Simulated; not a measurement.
# AlB2/SiC/AlB2 under bias, part 2 of 3

Aim: the current through AlB2/SiC/AlB2 at finite bias, with the potential solved under that bias. Both electrodes are AlB2 AlB2(0001); the barrier is SiC zinc blende(111) (whole bilayers). In the first transport cell, after relaxation, the nearest pair of electrode and barrier is B–Si at 2.82 Å, along the normal, too long for a bond, at the lower face and B–Si at 2.72 Å, at a slant, too long for a bond, at the upper one. A gap without bonds adds to the barrier. All share a net of side 3.01 Å, which strains the lower electrode by +0.0 % and the barrier by -2.8 %, against typed lattice constants near PBE's.

PBE DFT, plane waves, PAW files (the session's first sound run).

So far. Step 2 (Relaxing the interfaces): The largest force component on a free atom ends at 0.024 eV/Å. At one or more of this run's solves the program warned of density in the dipole ramp over its bound, where dipole, forces and levels can be off.

### 3. Current under bias

This step: PBE DFT, plane waves, PAW files; current against voltage, self-consistent between two reservoirs.

System of this step: AlB2/SiC/AlB2. The cell holds 52 atoms: 32 B, 14 Al, 3 C and 3 Si. Cell: a = 3.010 Å, b = 3.010 Å, c = 69.823 Å, α = 90.0°, β = 90.0°, γ = 120.0°. Regions: left electrode, 23 atoms (16 B and 7 Al); barrier, 6 atoms (3 C and 3 Si); right electrode, 23 atoms (16 B and 7 Al). Vacuum lies along c.

Under bias the potential drop changes the barrier, so density and potential are solved anew at each voltage between two reservoirs. The leads must hold the reservoirs as well as the screening charge.

The input, input.yaml:

```yaml
crystal:
  lattice:
    - [3.01, 0.0, 0.0]
    - [-1.505, 2.6067364654, 0.0]
    - [0.0, 0.0, 69.8234690238]
  atoms:
    - { symbol: B, position: [0.33333333, 0.66666667, 0.1002528247] }
    - { symbol: B, position: [0.66666667, 0.33333333, 0.1002528247] }
    - { symbol: Al, position: [0.0, 0.0, 0.1237918519] }
    - { symbol: B, position: [0.33333333, 0.66666667, 0.1473308792] }
    - { symbol: B, position: [0.66666667, 0.33333333, 0.1473308792] }
    - { symbol: Al, position: [0.0, 0.0, 0.1708699064] }
    - { symbol: B, position: [0.33333333, 0.66666667, 0.1944089337] }
    - { symbol: B, position: [0.66666667, 0.33333333, 0.1944089337] }
    - { symbol: Al, position: [0.0, 0.0, 0.2179479609] }
    - { symbol: B, position: [0.33333333, 0.66666667, 0.2414869882] }
    - { symbol: B, position: [0.66666667, 0.33333333, 0.2414869882] }
    - { symbol: Al, position: [0.0, 0.0, 0.2650260154] }
    - { symbol: B, position: [0.33333333, 0.66666667, 0.2885650427] }
    - { symbol: B, position: [0.66666667, 0.33333333, 0.2885650427] }
    - { symbol: Al, position: [0.0, 0.0, 0.3121040699] }
    - { symbol: B, position: [0.33333333, 0.66666667, 0.3356430971] }
    - { symbol: B, position: [0.66666667, 0.33333333, 0.3356430971] }
    - { symbol: Al, position: [0.0, 0.0, 0.3591821244] }
    - { symbol: B, position: [0.33333333, 0.66666667, 0.3827211516] }
    - { symbol: B, position: [0.66666667, 0.33333333, 0.3827211516] }
    - { symbol: Al, position: [0.0, 0.0, 0.4062601789] }
    - { symbol: B, position: [0.33333333, 0.66666667, 0.4271261403] }
    - { symbol: B, position: [0.66666667, 0.33333333, 0.4273793195] }
    - { symbol: C, position: [0.0, 0.0, 0.4607506454] }
    - { symbol: Si, position: [0.33333333, 0.66666667, 0.4675049883] }
    - { symbol: C, position: [0.33333333, 0.66666667, 0.495348468] }
    - { symbol: Si, position: [0.66666667, 0.33333333, 0.5043425999] }
    - { symbol: C, position: [0.66666667, 0.33333333, 0.5316778595] }
    - { symbol: Si, position: [0.0, 0.0, 0.5413971537] }
    - { symbol: B, position: [0.33333333, 0.66666667, 0.571329025] }
    - { symbol: B, position: [0.66666667, 0.33333333, 0.5721549118] }
    - { symbol: Al, position: [0.0, 0.0, 0.5937398211] }
    - { symbol: B, position: [0.33333333, 0.66666667, 0.6172788484] }
    - { symbol: B, position: [0.66666667, 0.33333333, 0.6172788484] }
    - { symbol: Al, position: [0.0, 0.0, 0.6408178756] }
    - { symbol: B, position: [0.33333333, 0.66666667, 0.6643569029] }
    - { symbol: B, position: [0.66666667, 0.33333333, 0.6643569029] }
    - { symbol: Al, position: [0.0, 0.0, 0.6878959301] }
    - { symbol: B, position: [0.33333333, 0.66666667, 0.7114349573] }
    - { symbol: B, position: [0.66666667, 0.33333333, 0.7114349573] }
    - { symbol: Al, position: [0.0, 0.0, 0.7349739846] }
    - { symbol: B, position: [0.33333333, 0.66666667, 0.7585130118] }
    - { symbol: B, position: [0.66666667, 0.33333333, 0.7585130118] }
    - { symbol: Al, position: [0.0, 0.0, 0.7820520391] }
    - { symbol: B, position: [0.33333333, 0.66666667, 0.8055910663] }
    - { symbol: B, position: [0.66666667, 0.33333333, 0.8055910663] }
    - { symbol: Al, position: [0.0, 0.0, 0.8291300936] }
    - { symbol: B, position: [0.33333333, 0.66666667, 0.8526691208] }
    - { symbol: B, position: [0.66666667, 0.33333333, 0.8526691208] }
    - { symbol: Al, position: [0.0, 0.0, 0.8762081481] }
    - { symbol: B, position: [0.33333333, 0.66666667, 0.8997471753] }
    - { symbol: B, position: [0.66666667, 0.33333333, 0.8997471753] }
kpoints:
  mp_grid: { grid: [12, 12, 1] }
scf:
  occupations: { method: fermi_dirac, width: 0.1 }
  max_iter: 150
hamiltonian:
  xc: pbe
output:
  current_voltage:
    bias: [0.5, 0.8, -0.5, -0.8]
    kmesh: [24, 24]
    leads: [[9, 12], [40, 43]]
    electrode_ends: [22, 29]
  write_potential: true
  write_density: true
  volumetric_format: npy
  elf: true
```

Command:

```bash
dft run input.yaml --threads 4 --pin off --max-ram 16384MiB --backend cpu --events-out ev --progress --plain --runs-dir out
```

Numbers of over 12 decimals in the logs are rounded to 6 here.

The program printed:

```text
[...]
Crystal: 52 atoms, lattice volume = 547.854 Å³
Basis set: ecut = 420 eV, 10337 PW (Γ)
Bands: 133, of which v1, the nominal top of the filled ones, is band 81 counted from 1 (80 counted from 0)
Symmetry: 6 space group operations
[...]
k-points: 19 of 144 (time reversal used)
[...]
SCF iter   1: F=—  HF=-15172.018561 eV  |F-HF|=—  |Δ(HF+E_count)|=         —  Δρ=6.68e-3  dr2=3.56e1  ethr=1.77e-3  ⟨swp⟩=8.8  Hψ=15556  notcnv=0  defer=330
[...]
SCF iter   9: F=-15171.741324 eV  HF=-15171.741324 eV  |F-HF|=5.68e-9  |Δ(HF+E_count)|=  3.40e-10  Δρ=1.24e-6  dr2=9.65e-9  ethr=6.17e-11  ⟨swp⟩=20.5  Hψ=15196  notcnv=0
SCF 1 converged in 9 iterations: F = -15171.741324 eV  dr2 = 9.65e-9
[...]
bias +0 V, iteration  1: dr2 6.78e-2 eV, mean Fermi level 8.1601 eV
bias +0 V, iteration  2: dr2 2.19e-3 eV, mean Fermi level 8.1612 eV
bias +0 V, iteration  3: dr2 6.52e-5 eV, mean Fermi level 8.1604 eV
bias +0 V, iteration  4: dr2 7.69e-6 eV, mean Fermi level 8.1607 eV
bias +0 V, iteration  5: dr2 1.15e-6 eV, mean Fermi level 8.1607 eV
bias +0 V, iteration  6: dr2 2.77e-7 eV, mean Fermi level 8.1607 eV
bias +0 V, iteration  7: dr2 4.50e-8 eV, mean Fermi level 8.1607 eV
bias +0.5 V, iteration  1: dr2 7.38e1 eV, mean Fermi level 8.1166 eV
bias +0.5 V, iteration  2: dr2 9.11e-1 eV, mean Fermi level 8.1618 eV
bias +0.5 V, iteration  3: dr2 2.42e-2 eV, mean Fermi level 8.1582 eV
bias +0.5 V, iteration  4: dr2 2.12e-4 eV, mean Fermi level 8.1580 eV
bias +0.5 V, iteration  5: dr2 5.50e-5 eV, mean Fermi level 8.1576 eV
bias +0.5 V, iteration  6: dr2 4.30e-5 eV, mean Fermi level 8.1574 eV
bias +0.5 V, iteration  7: dr2 7.44e-7 eV, mean Fermi level 8.1575 eV
bias +0.5 V, iteration  8: dr2 6.78e-8 eV, mean Fermi level 8.1575 eV
bias +0.8 V, iteration  1: dr2 1.80e-2 eV, mean Fermi level 8.1554 eV
bias +0.8 V, iteration  2: dr2 1.26e-3 eV, mean Fermi level 8.1557 eV
bias +0.8 V, iteration  3: dr2 1.56e-4 eV, mean Fermi level 8.1550 eV
bias +0.8 V, iteration  4: dr2 4.58e-6 eV, mean Fermi level 8.1552 eV
bias +0.8 V, iteration  5: dr2 1.90e-6 eV, mean Fermi level 8.1552 eV
bias +0.8 V, iteration  6: dr2 1.88e-7 eV, mean Fermi level 8.1552 eV
bias +0.8 V, iteration  7: dr2 2.42e-8 eV, mean Fermi level 8.1552 eV
bias -0.5 V, iteration  1: dr2 3.97e-2 eV, mean Fermi level 8.1664 eV
bias -0.5 V, iteration  2: dr2 7.80e-4 eV, mean Fermi level 8.1656 eV
bias -0.5 V, iteration  3: dr2 1.17e-4 eV, mean Fermi level 8.1659 eV
bias -0.5 V, iteration  4: dr2 1.82e-5 eV, mean Fermi level 8.1659 eV
bias -0.5 V, iteration  5: dr2 1.47e-6 eV, mean Fermi level 8.1659 eV
bias -0.5 V, iteration  6: dr2 1.52e-7 eV, mean Fermi level 8.1659 eV
bias -0.5 V, iteration  7: dr2 1.72e-7 eV, mean Fermi level 8.1659 eV
bias -0.5 V, iteration  8: dr2 6.64e-8 eV, mean Fermi level 8.1659 eV
bias -0.8 V, iteration  1: dr2 8.93e-2 eV, mean Fermi level 8.1730 eV
bias -0.8 V, iteration  2: dr2 3.77e-3 eV, mean Fermi level 8.1716 eV
bias -0.8 V, iteration  3: dr2 8.64e-4 eV, mean Fermi level 8.1711 eV
bias -0.8 V, iteration  4: dr2 4.63e-5 eV, mean Fermi level 8.1709 eV
bias -0.8 V, iteration  5: dr2 7.44e-6 eV, mean Fermi level 8.1707 eV
bias -0.8 V, iteration  6: dr2 4.70e-6 eV, mean Fermi level 8.1707 eV
bias -0.8 V, iteration  7: dr2 7.01e-7 eV, mean Fermi level 8.1707 eV
bias -0.8 V, iteration  8: dr2 1.09e-7 eV, mean Fermi level 8.1707 eV
bias -0.8 V, iteration  9: dr2 1.10e-8 eV, mean Fermi level 8.1707 eV
transmission: 262 of 2562 steps passed
transmission: 514 of 2562 steps passed
[...]
transmission: 2562 of 2562 steps passed
WARN: The output density's exchange-correlation potential varies sharply where the density is thin. Do not read a vacuum level from v_tot or v_xc, or from such a field of the output density. On a cell that repeats whose density bears no net charge and no dipole along the vacuum's axis use v_es (v_loc + v_h of the components); under efield.dipole_correction with no amplitude use v_es + v_field, which holds any externa [...]
SCF converged after 9 iterations
Free energy (F): -15171.741324 eV
[...]
Internal energy: -15171.460951 eV  (E = F + TS)
E sigma→0 (E₀):  -15171.601138 eV
Entropy (-TS):   -0.280373 eV (-5.392 meV/atom)
Fermi energy:    8.159177 eV
[...]
--- Band table (eV; the first three rows and the last of 19) ---
  k-point 0: bands = [... 77 lower, 9.0744, 9.3008, 9.6079, 10.6202, 11.1263, 11.6249, 11.6249, 11.6269, ... 48 higher]
  k-point 1: bands = [... 77 lower, 8.7558, 9.3927, 9.6971, 10.6815, 11.1800, 11.5194, 11.5222, 11.6655, ... 48 higher]
  k-point 2: bands = [... 77 lower, 8.7080, 9.6645, 9.9698, 10.8039, 11.0424, 11.0508, 11.1392, 11.1573, ... 48 higher]
  k-point 18: bands = [... 77 lower, 6.7312, 6.7568, 6.7968, 6.8047, 7.0913, 7.3047, 7.4727, 7.5780, ... 48 higher]
--- Current–voltage curve ---
  leads      : [9, 12] from 7.00 to 28.37 and [40, 43] from 41.46 to 62.82 Å, reservoirs outside 20.60 and 49.23
  electrodes : end at 29.84 and 39.89 Å
  density    : 163 bands, filled at a thermal energy of 1.000e-1 eV; current at 300 K
  bias (V)   current (A)   every other point   every other energy   edges, levels   drop (V)   electrons moved   misfit (meV)   iterations
        +0      0.0000e0            0.0000e0             0.0000e0        0.0000e0     +0.000            0.00e0           50.8   7
      +0.5     5.2763e-6           5.1824e-6            5.2718e-6      2.7850e-11     +0.431          -1.00e-3           46.9   8
[...]
-0.5    -4.3716e-6          -4.3236e-6           -4.3680e-6      1.9967e-12     -0.447           7.22e-4           46.8   8
      -0.8    -4.3791e-6          -4.2145e-6           -4.3773e-6      2.9420e-11     -0.732           7.26e-4           44.2   9
  At 0 V the conductance is 1.3064e-5 S, 1.6649e14 S/m².
  At 0.8 V, more electrons lie in bound states, which couple to no lead and are filled by their side, than have moved since 0 V: before a thin film that holds them the field can be low. See output.current_voltage.electrode_ends.
```

Elapsed: 21 min, on 4 threads of Arm Neoverse V1, shared host; peak memory 3.4 GiB.

In the SCF lines HF is the Harris–Foulkes energy and dr2 the Hartree energy of the density residual, in eV; the loop may stop once dr2 is under the threshold and the program's other checks hold. Hψ counts applications of the Hamiltonian.

This step gave:

- free energy: -15171.7413 eV
- Fermi energy: 8.159 eV
- conductance at zero bias: 1.66e14 S/m²

Checks by voltage:

| bias (V) | current density (ampere/m²) | current on every other mesh point (ampere) | drop across the junction (V) | electrons moved | electrons in bound states | misfit, lower lead (eV) | misfit, upper lead (eV) | iterations |
| --- | --- | --- | --- | --- | --- | --- | --- | --- |
| -0.8 | -5.58e13 | -4.21e-6 | -0.7321 | 7.26e-4 | 2.04e-4 | 0.04425 | 0.02363 | 9 |
| -0.5 | -5.57e13 | -4.32e-6 | -0.4471 | 7.22e-4 | 1.27e-4 | 0.04683 | 0.02795 | 8 |
| 0 | 0 | 0 | 0 | 0 | 0 | 0.05079 | 0.03406 | 7 |
| 0.5 | 6.72e13 | 5.18e-6 | 0.4312 | -0.001001 | 2.76e-4 | 0.04686 | 0.03284 | 8 |
| 0.8 | 9.14e13 | 7.14e-6 | 0.6962 | -1.95e-4 | 6.88e-4 | 0.04625 | 0.03287 | 7 |

Cell area 7.846 Å^2. The current through one cell by bias:

| bias (V) | current through one cell (μA) |
| --- | --- |
| -0.800 | -4.38 |
| -0.500 | -4.37 |
| 0.000 | 0 |
| 0.500 | 5.28 |
| 0.800 | 7.17 |

Bias 0 V. The transmission and channels, zone mean by energy, zero at the mean Fermi level:

| energy (eV) | transmission | channels, left | channels, right |
| --- | --- | --- | --- |
| -0.259 | 0.102 | 0.965 | 0.965 |
| -0.233 | 0.108 | 0.944 | 0.944 |
| -0.207 | 0.114 | 0.955 | 0.976 |
| -0.181 | 0.124 | 0.976 | 0.976 |
| -0.155 | 0.132 | 0.997 | 0.997 |
| -0.129 | 0.137 | 0.997 | 1.03 |
| -0.103 | 0.140 | 1.03 | 1.03 |
| -0.078 | 0.144 | 1.03 | 1.03 |
| -0.052 | 0.150 | 1.03 | 1.03 |
| -0.026 | 0.161 | 1.03 | 1.04 |
| 0.000 | 0.171 | 1.04 | 1.04 |
| 0.026 | 0.173 | 1.04 | 1.04 |
| 0.052 | 0.181 | 1.04 | 1.06 |
| 0.078 | 0.194 | 1.06 | 1.06 |
| 0.103 | 0.219 | 1.07 | 1.09 |
| 0.129 | 0.242 | 1.09 | 1.09 |
| 0.155 | 0.242 | 1.09 | 1.11 |
| 0.181 | 0.231 | 1.11 | 1.11 |
| 0.207 | 0.204 | 1.11 | 1.11 |
| 0.233 | 0.180 | 1.11 | 1.11 |
| 0.259 | 0.170 | 1.10 | 1.10 |

Bias 0.8 V. Transmission and channels, zone mean against energy, zero at the mean Fermi level:

| energy (eV) | transmission | channels, left | channels, right |
| --- | --- | --- | --- |
| -0.672 | 0.143 | 0.769 | 0.913 |
| -0.646 | 0.134 | 0.769 | 0.934 |
| -0.595 | 0.125 | 0.790 | 0.965 |
| -0.569 | 0.116 | 0.807 | 0.944 |
| -0.517 | 0.100 | 0.807 | 0.976 |
| -0.491 | 0.0919 | 0.807 | 0.997 |
| -0.465 | 0.0832 | 0.818 | 1.03 |
| -0.414 | 0.0654 | 0.818 | 1.03 |
| -0.388 | 0.0586 | 0.797 | 1.03 |
| -0.336 | 0.0518 | 0.799 | 1.04 |
| -0.310 | 0.0505 | 0.819 | 1.04 |
| -0.284 | 0.0500 | 0.830 | 1.06 |
| -0.233 | 0.0512 | 0.840 | 1.09 |
| -0.207 | 0.0528 | 0.840 | 1.09 |
| -0.155 | 0.0602 | 0.861 | 1.11 |
| -0.129 | 0.0663 | 0.851 | 1.11 |
| -0.103 | 0.0739 | 0.861 | 1.11 |
| -0.052 | 0.0886 | 0.861 | 1.14 |
| -0.026 | 0.0937 | 0.861 | 1.15 |
| 0.000 | 0.105 | 0.872 | 1.15 |
| 0.026 | 0.114 | 0.913 | 1.15 |
| 0.052 | 0.121 | 0.934 | 1.17 |
| 0.103 | 0.132 | 0.965 | 1.19 |
| 0.129 | 0.140 | 0.944 | 1.21 |
| 0.155 | 0.148 | 0.955 | 1.23 |
| 0.207 | 0.158 | 0.997 | 1.24 |
| 0.233 | 0.161 | 1.01 | 1.26 |
| 0.284 | 0.187 | 1.03 | 1.27 |
| 0.310 | 0.204 | 1.03 | 1.27 |
| 0.336 | 0.218 | 1.04 | 1.29 |
| 0.388 | 0.247 | 1.04 | 1.30 |
| 0.414 | 0.269 | 1.06 | 1.32 |
| 0.465 | 0.289 | 1.09 | 1.34 |
| 0.491 | 0.275 | 1.09 | 1.34 |
| 0.517 | 0.257 | 1.11 | 1.35 |
| 0.569 | 0.180 | 1.11 | 1.38 |
| 0.595 | 0.146 | 1.11 | 1.38 |
| 0.646 | 0.117 | 1.14 | 1.41 |
| 0.672 | 0.112 | 1.14 | 1.41 |

Bias -0.8 V. Table of transmission and channels, zone mean by energy, zero at the mean Fermi level:

| energy (eV) | transmission | channels, left | channels, right |
| --- | --- | --- | --- |
| -0.672 | 0.0819 | 0.934 | 0.769 |
| -0.646 | 0.0834 | 0.934 | 0.769 |
| -0.595 | 0.0826 | 0.944 | 0.790 |
| -0.569 | 0.0858 | 0.955 | 0.807 |
| -0.517 | 0.0997 | 0.997 | 0.807 |
| -0.491 | 0.106 | 1.01 | 0.807 |
| -0.465 | 0.108 | 1.03 | 0.797 |
| -0.414 | 0.108 | 1.03 | 0.818 |
| -0.388 | 0.109 | 1.04 | 0.818 |
| -0.336 | 0.118 | 1.04 | 0.799 |
| -0.310 | 0.109 | 1.04 | 0.819 |
| -0.284 | 0.107 | 1.06 | 0.830 |
| -0.233 | 0.107 | 1.09 | 0.840 |
| -0.207 | 0.110 | 1.09 | 0.840 |
| -0.155 | 0.131 | 1.11 | 0.861 |
| -0.129 | 0.119 | 1.11 | 0.861 |
| -0.103 | 0.105 | 1.10 | 0.861 |
| -0.052 | 0.0802 | 1.14 | 0.861 |
| -0.026 | 0.0785 | 1.15 | 0.861 |
| 0.000 | 0.0546 | 1.15 | 0.872 |
| 0.026 | 0.0476 | 1.15 | 0.913 |
| 0.052 | 0.0446 | 1.17 | 0.934 |
| 0.103 | 0.0372 | 1.19 | 0.965 |
| 0.129 | 0.0332 | 1.23 | 0.944 |
| 0.155 | 0.0331 | 1.24 | 0.955 |
| 0.207 | 0.0319 | 1.26 | 0.997 |
| 0.233 | 0.0320 | 1.26 | 1.01 |
| 0.284 | 0.0335 | 1.27 | 1.03 |
| 0.310 | 0.0345 | 1.29 | 1.03 |
| 0.336 | 0.0374 | 1.29 | 1.04 |
| 0.362 | 0.0422 | 1.29 | 1.04 |
| 0.388 | 0.0277 | 1.32 | 1.04 |
| 0.414 | 0.0254 | 1.32 | 1.04 |
| 0.465 | 0.0244 | 1.34 | 1.09 |
| 0.491 | 0.0240 | 1.36 | 1.09 |
| 0.517 | 0.0235 | 1.35 | 1.11 |
| 0.569 | 0.0228 | 1.38 | 1.11 |
| 0.595 | 0.0224 | 1.39 | 1.11 |
| 0.646 | 0.0216 | 1.41 | 1.14 |
| 0.672 | 0.0212 | 1.40 | 1.14 |

The Hartree potential energy less that at 0 V, planar mean by z:

| z (Å) | 0.5 V (eV) | 0.8 V (eV) | -0.5 V (eV) | -0.8 V (eV) |
| --- | --- | --- | --- | --- |
| 0.0 | -0.00496 | -0.00788 | 0.00354 | 0.00836 |
| 2.5 | 0.101 | 0.161 | -0.102 | -0.160 |
| 5.0 | 0.205 | 0.328 | -0.202 | -0.322 |
| 7.5 | 0.245 | 0.392 | -0.244 | -0.387 |
| 10.0 | 0.241 | 0.386 | -0.241 | -0.385 |
| 12.5 | 0.239 | 0.382 | -0.243 | -0.389 |
| 15.0 | 0.235 | 0.376 | -0.234 | -0.377 |
| 17.5 | 0.222 | 0.357 | -0.218 | -0.356 |
| 20.0 | 0.217 | 0.350 | -0.215 | -0.351 |
| 22.5 | 0.216 | 0.349 | -0.223 | -0.364 |
| 25.0 | 0.210 | 0.341 | -0.224 | -0.367 |
| 27.5 | 0.201 | 0.332 | -0.212 | -0.353 |
| 30.0 | 0.204 | 0.342 | -0.213 | -0.357 |
| 32.5 | 0.178 | 0.272 | -0.189 | -0.319 |
| 35.0 | 0.0477 | 0.0645 | -0.0594 | -0.102 |
| 37.5 | -0.128 | -0.204 | 0.125 | 0.207 |
| 40.0 | -0.220 | -0.350 | 0.215 | 0.352 |
| 42.5 | -0.215 | -0.344 | 0.217 | 0.355 |
| 45.0 | -0.218 | -0.353 | 0.222 | 0.365 |
| 47.5 | -0.217 | -0.350 | 0.225 | 0.369 |
| 50.0 | -0.213 | -0.344 | 0.230 | 0.379 |
| 52.5 | -0.222 | -0.359 | 0.236 | 0.386 |
| 55.0 | -0.241 | -0.390 | 0.245 | 0.398 |
| 57.5 | -0.248 | -0.401 | 0.248 | 0.401 |
| 60.0 | -0.243 | -0.392 | 0.248 | 0.400 |
| 62.5 | -0.252 | -0.402 | 0.254 | 0.408 |
| 65.0 | -0.203 | -0.327 | 0.207 | 0.334 |
| 67.5 | -0.103 | -0.164 | 0.102 | 0.166 |

All 5 points reached self-consistency. On every other mesh point the currents change by up to 4 %. The leads' potential repeats within 51 meV, on the large side, so longer leads could move the currents.

(Part 2 of 3 ends here.)

[Logs are printed without paths, hosts, clocks, repeated set-up lines and the standing remarks that a program may print on its own settings, such as how far it seeks lower states.]

[Hosts, paths, dates, database ids (printed as entryN), source tags and the programs' standing remarks are cut or masked in the printed files.]
